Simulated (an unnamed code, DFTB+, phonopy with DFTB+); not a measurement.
## LiY (Pm-3m): a ladder of cost for phonons

Wanted: phonons of LiY (Pm-3m) from tight binding beside DFT, with their cost.

Calculated with the unnamed code; DFT PBEsol, scalar-relativistic, plane waves, PAW (first level).

The structure was built from a prototype and need not be the compound's stable phase.

## Step 1: Starting point

It takes space group Pm-3m (No. 221, cubic). The conventional cell has a = 3.521 Å, b = 3.521 Å, c = 3.521 Å, α = 90.00°, β = 90.00°, γ = 90.00°. Nearest to Y lie 8 Li at 3.05 Å. Li has 8 Y at 3.05 Å nearest. Farther neighbours are not listed.

Coordinates:

```
Y Li
1.0
     3.52080    0.00000    0.00000
     0.00000    3.52080    0.00000
     0.00000    0.00000    3.52080
Y Li
1 1
Direct
  0.50000 0.50000 0.50000
  0.00000 0.00000 0.00000
```

## Step 2: A probe with smearing

A cheap run with smearing and empty bands tells whether the crystal has a gap, which sets the smearing width and the k meshes later on.

input.yaml

```yaml
crystal:
  lattice:
    - [3.5208, 0.0, 0.0]
    - [0.0, 3.5208, 0.0]
    - [0.0, 0.0, 3.5208]
  atoms:
    - { symbol: "Y", position: [0.5, 0.5, 0.5] }
    - { symbol: Li, position: [0.0, 0.0, 0.0] }
kpoints:
  mp_grid: { grid: [6, 6, 6] }
hamiltonian:
  xc: pbesol
scf:
  occupations: { method: gaussian, width: 0.1 }
output:
  forces: true
  stress: true
  eigenvalues: true
```

The run is started by

```
dft run input.yaml --threads 2 --pin off --max-ram 5120MiB --backend cpu --events-out ev --progress --plain --runs-dir out
```

Numbers of over 12 decimals in the logs are rounded to 6 here.

Output:

```text
Engine: dft, x86_64-unknown-linux-gnu
Pseudopotentials: kind: paw
Pseudopotential: Y, paw, valence charge 11, recommended cutoff 420 eV (normal), Y.paw
Pseudopotential: Li, paw, valence charge 3, recommended cutoff 420 eV (normal), Li.paw
Functional definition: PBEsol
  exchange = pbesol_x
  correlation = pbesol_c
Crystal: 2 atoms, lattice volume = 43.644 Å³
Basis set: ecut = 420 eV, 847 PW (Γ), exchange–correlation on 48×48×48 points (8 copies of the dense FFT grid, shifted against one another)
Bands: 11, of which v1, the nominal top of the filled ones, is band 7 counted from 1 (6 counted from 0)
Symmetry: 48 space group operations
Space group: Pm-3m (ITA 221), of the structure as read, at distance tolerance 3.5e-5 Å
k-points: 20 of 216
Non-local potential: Y, projectors of the file, l = 0: 3, l = 1: 2, l = 2: 2, l = 3: 1
Non-local potential: Li, projectors of the file, l = 0: 3, l = 1: 2, l = 2: 1
[...]
E_ewald      = -862.507285
  E_core_change = 0.148773  (= ΣΔE_core)
  E_smearing   = -0.011266  (= −TS)
  E_closure    = 0.000000  (closes the sum)
  Σ components = -3997.671257   (vs F -3997.671257, Δ=0.00e0)
--- Forces (eV/Å), atoms counted from 1 ---
  atom   1  Y      0.00000000    -0.00000000    -0.00000000
  atom   2  Li    -0.00000000     0.00000000    -0.00000000
  max |Σ_I F_I| component: 2.51e-29 eV/Å
--- Stress (GPa, compression-positive) ---
        5.422064      -0.000000       0.000000
        0.000000       5.422064       0.000000
        0.000000       0.000000       5.422064
  P = ⅓ Tr σ = 5.4221 GPa (54.221 kbar)
--- Band table (eV; the first three rows and the last of 20) ---
  k-point 0: bands = [... 3 lower, -14.6082, -14.6082, 3.3185, 7.5682, 7.5682, 12.2323, 12.2323, 12.2323]
  k-point 1: bands = [... 3 lower, -14.5996, -14.5996, 3.6875, 7.6829, 7.7237, 11.1929, 11.1929, 12.2931]
  k-point 2: bands = [... 3 lower, -14.5823, -14.5823, 4.5441, 7.5941, 8.0772, 10.1444, 10.1444, 12.4198]
  k-point 19: bands = [... 3 lower, -14.8850, -14.8850, 6.6227, 6.6227, 6.6227, 13.1656, 13.1656, 13.1656]
[key lines of the parts left out:]
SCF converged after 6 iterations
Free energy (F): -3997.671257 eV
Fermi energy:    7.751955 eV
```

It took 0.34 s on 2 threads of Intel Xeon 6975P-C (Granite Rapids), shared host; peak memory 0.33 GiB.

Numbers from this step:

```yaml
pressure: 5.422 GPa
volume_per_atom: 21.82 Å³
gap_on_the_k_mesh: 0 eV
```

No gap opens on this mesh, so smearing is kept; the start stands at 5.4 GPa.

## Step 3: Relaxation

Harmonic phonons need atoms free of forces, and the cell at zero pressure is wanted, so the reference level first brings cell and atoms to rest.

input.yaml, the sections that differ from step 2:

```yaml
kpoints:
  mp_grid: { grid: [10, 10, 10] }
output:
  forces: true
  stress: true
  eigenvalues: true
  write_density: true
  write_potential: true
  elf: true
  volumetric_format: npy
relax:
  adjacent_minimum: "off"
  f_tol: 0.005
  max_steps: 80
  cell: { stress_tol: 0.05 }
# crystal, hamiltonian, scf: as in step 2
```

Output:

```text
[...]
Crystal: 2 atoms, lattice volume = 43.644 Å³
Basis set: ecut = 420 eV, 847 PW (Γ), exchange–correlation on 48×48×48 points (8 copies of the dense FFT grid, shifted against one another)
Bands: 11, of which v1, the nominal top of the filled ones, is band 7 counted from 1 (6 counted from 0)
Symmetry: 48 space group operations
[...]
k-points: 56 of 1000
[...]
SCF iter   1: F=—  HF=-3997.673395 eV  |F-HF|=—  |Δ(HF+E_count)|=         —  Δρ=2.89e-3  dr2=2.41e-3  ethr=1.77e-3  ⟨swp⟩=4.9  Hψ=3227  notcnv=0
[...]
SCF iter   6: F=-3997.672500 eV  HF=-3997.672500 eV  |F-HF|=1.55e-8  |Δ(HF+E_count)|=   1.10e-7  Δρ=7.23e-6  dr2=2.14e-8  ethr=7.14e-10  ⟨swp⟩=7.1  Hψ=2992  notcnv=0
SCF 1 converged in 6 iterations: F = -3997.672500 eV  dr2 = 2.14e-8
[...]
relax step   1: F+E_penalty+E_count = -3997.67250044 eV  Δ(F+E_penalty+E_count) = +0.000e0 eV  max|allowed force component| = 3.022e-29 eV/Å  Δτ_max = 0.0000 Å  P = +5.441 GPa  Ω = 43.644 Å³  (6 SCF iters, dr2 threshold 1.00e-7 eV, accepted)
[...]
relax step   2: F+E_penalty+E_count = -3997.76942352 eV  Δ(F+E_penalty+E_count) = -9.692e-2 eV  max|allowed force component| = 1.054e-30 eV/Å  Δτ_max = 0.0000 Å  P = -0.255 GPa  Ω = 50.343 Å³  energy of the carried Pulay correction = -1.540e-4 eV  (5 SCF iters, dr2 threshold 2.00e-7 eV, accepted)
[...]
relax step   4: F+E_penalty+E_count = -3997.76984614 eV  Δ(F+E_penalty+E_count) = -1.035e-4 eV  max|allowed force component| = 1.085e-30 eV/Å  Δτ_max = 0.0000 Å  P = -0.038 GPa  Ω = 50.000 Å³  stress off target by 3.76e-2 GPa  SCF on the basis re-selected at this cell (its energy is not comparable with the rows above)  (5 SCF iters)
basis re-selected at this cell: Δ(F+E_penalty+E_count) = -1.035e-4 eV, ΔP = -0.002 GPa vs the last step (what re-selecting the basis moved, of the pressure what is left beyond the Pulay correction that the steps carried, after the strain that the cell walked since its last selection, with what the two solves' SCF thresholds leave and, on support functions, any second-order correction that the steps lacked; it is no measure of the basis error at this ecutwfc). The dense FFT grid was sized anew with the basis: this SCF ran on 25×25×25 points, the steps before it on 24×24×24, so part of this shift can come from that change (see relax.cell in the input reference). [rest of the remark cut]
SCF converged after 5 iterations
Free energy (F): -3997.769846 eV
[...]
Internal energy: -3997.754164 eV  (E = F + TS)
E sigma→0 (E₀):  -3997.762005 eV
Entropy (-TS):   -0.015682 eV (-7.841 meV/atom)
Fermi energy:    6.541503 eV
[...]
--- Stress (GPa, compression-positive) ---
       -0.037629       0.000000      -0.000000
        0.000000      -0.037629       0.000000
       -0.000000       0.000000      -0.037629
  P = ⅓ Tr σ = -0.0376 GPa (-0.376 kbar)
--- Band table (eV; the first three rows and the last of 56) ---
  k-point 0: bands = [... 3 lower, -16.2518, -16.2518, 2.2334, 6.4367, 6.4367, 10.3896, 10.3896, 10.3896]
  k-point 1: bands = [... 3 lower, -16.2498, -16.2498, 2.3572, 6.4651, 6.4866, 9.9883, 9.9883, 10.4083]
  k-point 2: bands = [... 3 lower, -16.2446, -16.2446, 2.7046, 6.4836, 6.6238, 9.3453, 9.3453, 10.4581]
  k-point 55: bands = [... 3 lower, -16.4292, -16.4292, 5.6316, 5.6316, 5.6316, 11.0868, 11.0868, 11.0868]
--- Relaxed structure (3 steps of the walk, 3 accepted, 1 SCFs on fresh bases) ---
  F+E_penalty+E_count = -3997.76984614 eV   max|allowed force component| = 1.085e-30 eV/Å   (the final SCF, on the basis selected at the relaxed cell)
  cell:  # Å, volume = 50.0003 Å³
    - [3.684039, 0, 0]
    - [0, 3.684039, 0]
    - [0, 0.0, 3.684039]
  atoms:
    - { symbol: Y, position: [0.5, 0.5, 0.5] }
    - { symbol: Li, position: [0, 0, 0] }
```

Run time: 2.8 s. Hardware: 2 threads; peak memory 0.39 GiB; 5 s of CPU time.

Relaxation path:

| step | energy less that of the first step (eV) | largest force component (eV/Å) | pressure (GPa) | volume (Å³) |
| --- | --- | --- | --- | --- |
| 1 | 0.0000 | 0.0000 | 5.44 | 43.64 |
| 2 | -0.0969 | 0.0000 | -0.25 | 50.34 |
| 3 | -0.0972 | 0.0000 | -0.04 | 50.00 |
| 4* | -0.0973 | 0.0000 | -0.04 | 50.00 |

Relaxation steps marked * repeat the geometry before them on a plane-wave basis chosen anew for their cell, so energy and pressure can jump there.

Forces are held to the 48 operations that the run works with; a distortion that breaks them can't arise in this run.

| conventional cell, symmetrised | before | after | change |
| --- | --- | --- | --- |
| a (Å) | 3.521 | 3.684 | +4.6 % |
| b (Å) | 3.521 | 3.684 | +4.6 % |
| c (Å) | 3.521 | 3.684 | +4.6 % |
| volume (Å³/atom) | 21.82 | 25.00 | +14.6 % |

Final coordinates:

```cif
data_structure
_symmetry_space_group_name_H-M 'P 1'
_symmetry_Int_Tables_number 1
_cell_length_a 3.6840
_cell_length_b 3.6840
_cell_length_c 3.6840
_cell_angle_alpha 90.000
_cell_angle_beta 90.000
_cell_angle_gamma 90.000
_cell_volume 50.00
loop_
_atom_site_label
_atom_site_type_symbol
_atom_site_fract_x
_atom_site_fract_y
_atom_site_fract_z
_atom_site_occupancy
Y1 Y 0.50000 0.50000 0.50000 1
Li2 Li 0.00000 0.00000 0.00000 1
```

Numbers from this step:

```
pressure        : -0.03763 GPa
volume per atom : 25.00 Å³
```

## Step 4: Relaxation

The search is taken up again from its last cell.

Edit input.yaml of step 3 so:

```diff
@@ -2,5 +2,5 @@
   lattice:
-    - [3.5208, 0.0, 0.0]
-    - [0.0, 3.5208, 0.0]
-    - [0.0, 0.0, 3.5208]
+    - [3.6840393809, 0.0, 0.0]
+    - [0.0, 3.6840393809, 0.0]
+    - [0.0, 0.0, 3.6840393809]
   atoms:
```

Output:

```text
[...]
Crystal: 2 atoms, lattice volume = 50.000 Å³
Basis set: ecut = 420 eV, 949 PW (Γ), exchange–correlation on 50×50×50 points (8 copies of the dense FFT grid, shifted against one another)
Bands: 11, of which v1, the nominal top of the filled ones, is band 7 counted from 1 (6 counted from 0)
Symmetry: 48 space group operations
[...]
k-points: 56 of 1000
[...]
SCF iter   1: F=—  HF=-3997.770557 eV  |F-HF|=—  |Δ(HF+E_count)|=         —  Δρ=2.30e-3  dr2=1.72e-3  ethr=1.77e-3  ⟨swp⟩=4.5  Hψ=3243  notcnv=0
[...]
SCF iter   6: F=-3997.769846 eV  HF=-3997.769846 eV  |F-HF|=8.63e-9  |Δ(HF+E_count)|=   4.52e-8  Δρ=5.21e-6  dr2=1.22e-8  ethr=7.14e-10  ⟨swp⟩=7.2  Hψ=3066  notcnv=0
SCF 1 converged in 6 iterations: F = -3997.769846 eV  dr2 = 1.22e-8
[...]
relax step   1: F+E_penalty+E_count = -3997.76984614 eV  Δ(F+E_penalty+E_count) = +0.000e0 eV  max|allowed force component| = 5.916e-30 eV/Å  Δτ_max = 0.0000 Å  P = -0.038 GPa  Ω = 50.000 Å³  (6 SCF iters, dr2 threshold 1.00e-7 eV, accepted)
[...]
SCF 2 converged in 4 iterations: F = -3997.769846 eV  dr2 = 8.54e-13
relax step   2: F+E_penalty+E_count = -3997.76984614 eV  Δ(F+E_penalty+E_count) = -4.582e-9 eV  max|allowed force component| = 4.828e-29 eV/Å  Δτ_max = 0.0000 Å  P = -0.038 GPa  Ω = 50.000 Å³  stress off target by 3.76e-2 GPa  SCF on the basis re-selected at this cell (its energy is not comparable with the rows above)  (4 SCF iters)
[...]
SCF converged after 4 iterations
Free energy (F): -3997.769846 eV
[...]
Internal energy: -3997.754164 eV  (E = F + TS)
E sigma→0 (E₀):  -3997.762005 eV
Entropy (-TS):   -0.015682 eV (-7.841 meV/atom)
Fermi energy:    6.541504 eV
[...]
--- Stress (GPa, compression-positive) ---
       -0.037628       0.000000       0.000000
        0.000000      -0.037628       0.000000
        0.000000       0.000000      -0.037628
  P = ⅓ Tr σ = -0.0376 GPa (-0.376 kbar)
--- Band table (eV; the first three rows and the last of 56) ---
  k-point 0: bands = [... 3 lower, -16.2518, -16.2518, 2.2334, 6.4367, 6.4367, 10.3896, 10.3896, 10.3896]
  k-point 1: bands = [... 3 lower, -16.2498, -16.2498, 2.3572, 6.4651, 6.4866, 9.9883, 9.9883, 10.4083]
  k-point 2: bands = [... 3 lower, -16.2446, -16.2446, 2.7046, 6.4836, 6.6238, 9.3453, 9.3453, 10.4581]
  k-point 55: bands = [... 3 lower, -16.4292, -16.4292, 5.6316, 5.6316, 5.6316, 11.0868, 11.0868, 11.0868]
--- Relaxed structure (1 steps of the walk, 1 accepted, 1 SCFs on fresh bases) ---
[...]
cell:  # Å, volume = 50.0003 Å³
    - [3.6840393809, 0.0, 0.0]
    - [0.0, 3.6840393809, 0.0]
    - [0.0, 0.0, 3.6840393809]
  atoms:
    - { symbol: Y, position: [0.500000, 0.500000, 0.500000] }
    - { symbol: Li, position: [0.0, 0.0, 0.0] }
```

Run time: 1.5 s. Hardware: 2 threads; peak memory 0.4 GiB.

Little changed from the start: no atom moved by 0.005 Å and no cell edge by 0.1 %.

## Step 5: Tight relaxation

Linear response wants forces and stress near zero, so the relaxation is tightened. Mesh or smearing change with it, which can move the cell a little.

input.yaml, the sections that differ from step 4:

```yaml
kpoints:
  mp_grid: { grid: [12, 12, 12] }
scf:
  occupations: { method: methfessel_paxton, width: 0.15 }
output:
  forces: true
  stress: true
  eigenvalues: true
relax:
  adjacent_minimum: "off"
  f_tol: 0.001
  max_steps: 60
  cell: { stress_tol: 0.01 }
# crystal, hamiltonian: as in step 4
```

Output:

```text
[...]
Crystal: 2 atoms, lattice volume = 50.000 Å³
Basis set: ecut = 420 eV, 949 PW (Γ), exchange–correlation on 50×50×50 points (8 copies of the dense FFT grid, shifted against one another)
Bands: 11, of which v1, the nominal top of the filled ones, is band 7 counted from 1 (6 counted from 0)
Symmetry: 48 space group operations
[...]
k-points: 84 of 1728
[...]
SCF iter   1: F=—  HF=-3997.767256 eV  |F-HF|=—  |Δ(HF+E_count)|=         —  Δρ=2.27e-3  dr2=1.82e-3  ethr=1.77e-3  ⟨swp⟩=4.4  Hψ=4891  notcnv=0
[...]
SCF iter   5: F=-3997.766276 eV  HF=-3997.766276 eV  |F-HF|=2.36e-8  |Δ(HF+E_count)|=   7.31e-7  S|Δr|=    0.00e0  Δρ=1.11e-5  dr2=4.28e-8  ethr=7.14e-10  ⟨swp⟩=3.1  Hψ=3500  notcnv=0
SCF 1 converged in 5 iterations: F = -3997.766276 eV  dr2 = 4.28e-8
[...]
relax step   1: F+E_penalty+E_count = -3997.76627607 eV  Δ(F+E_penalty+E_count) = +0.000e0 eV  max|allowed force component| = 3.185e-29 eV/Å  Δτ_max = 0.0000 Å  P = -0.064 GPa  Ω = 50.000 Å³  (5 SCF iters, dr2 threshold 1.00e-7 eV, accepted)
[...]
relax step   2: F+E_penalty+E_count = -3997.76629739 eV  Δ(F+E_penalty+E_count) = -2.132e-5 eV  max|allowed force component| = 1.052e-30 eV/Å  Δτ_max = 0.0000 Å  P = +0.013 GPa  Ω = 49.883 Å³  energy of the carried Pulay correction = +2.651e-6 eV  (4 SCF iters, dr2 threshold 1.01e-8 eV, accepted)
[...]
relax step   4: F+E_penalty+E_count = -3997.76629579 eV  Δ(F+E_penalty+E_count) = +1.918e-6 eV  max|allowed force component| = 3.690e-30 eV/Å  Δτ_max = 0.0000 Å  P = +0.000 GPa  Ω = 49.902 Å³  stress off target by 2.53e-5 GPa  SCF on the basis re-selected at this cell (its energy is not comparable with the rows above)  (4 SCF iters)
basis re-selected at this cell: Δ(F+E_penalty+E_count) = +1.918e-6 eV, ΔP = +0.000 GPa vs the last step (what re-selecting the basis moved, of the pressure what is left beyond the Pulay correction that the steps carried, after the strain that the cell walked since its last selection, with what the two solves' SCF thresholds leave and, on support functions, any second-order correction that the steps lacked; it is no m [...]
SCF converged after 4 iterations
Stability not checked: this state was not tested for a lower state beside it, because cold or Methfessel-Paxton smearing, or corrected tetrahedra, fill the levels in a way that the test cannot read (fill_not_monotonic; see scf.lower_state_search)
Free energy (F): -3997.766296 eV
[...]
Internal energy: -3997.766067 eV  (E = F + TS)
E sigma→0 (E₀):  -3997.766239 eV
Entropy (-TS):   -0.000229 eV (-0.114 meV/atom)
Fermi energy:    6.545850 eV
[...]
--- Stress (GPa, compression-positive) ---
        0.000025      -0.000000       0.000000
       -0.000000       0.000025       0.000000
        0.000000       0.000000       0.000025
  P = ⅓ Tr σ = 0.0000 GPa (0.000 kbar)
--- Band table (eV; the first three rows and the last of 84) ---
  k-point 0: bands = [... 3 lower, -16.2410, -16.2410, 2.2475, 6.4473, 6.4473, 10.4057, 10.4057, 10.4057]
  k-point 1: bands = [... 3 lower, -16.2396, -16.2396, 2.3341, 6.4686, 6.4821, 10.1068, 10.1068, 10.4189]
  k-point 2: bands = [... 3 lower, -16.2358, -16.2358, 2.5820, 6.5000, 6.5809, 9.5715, 9.5715, 10.4552]
  k-point 83: bands = [... 3 lower, -16.4195, -16.4195, 5.6429, 5.6429, 5.6429, 11.1122, 11.1122, 11.1122]
--- Relaxed structure (3 steps of the walk, 3 accepted, 1 SCFs on fresh bases) ---
[...]
cell:  # Å, volume = 49.9025 Å³
    - [3.681634, 0, 0]
    - [0, 3.681634, 0.0]
    - [0, 0.0, 3.681634]
  atoms:
    - { symbol: Y, position: [0.5, 0.5, 0.5] }
    - { symbol: Li, position: [0, 0, 0] }
```

Run time: 3.7 s. Hardware: 2 threads; peak memory 0.42 GiB; 6.9 s of CPU time.

Little changed from the start: no atom moved by 0.005 Å and no cell edge by 0.1 %.

Numbers from this step:

```
pressure        : 2.53e-5 GPa
volume per atom : 24.95 Å³
```

The pressure is down to 2.5e-5 GPa, small enough for phonons.

[end of part 1 of 3]

[Host names and launcher messages were left out of these logs when they were recorded.]

[Logs are printed without paths, hosts, clocks, repeated set-up lines and the standing remarks that a program may print on its own settings, such as how far it seeks lower states.]

[Hosts, paths, dates, database ids (printed as entryN), source tags and the programs' standing remarks are cut or masked in the printed files.]
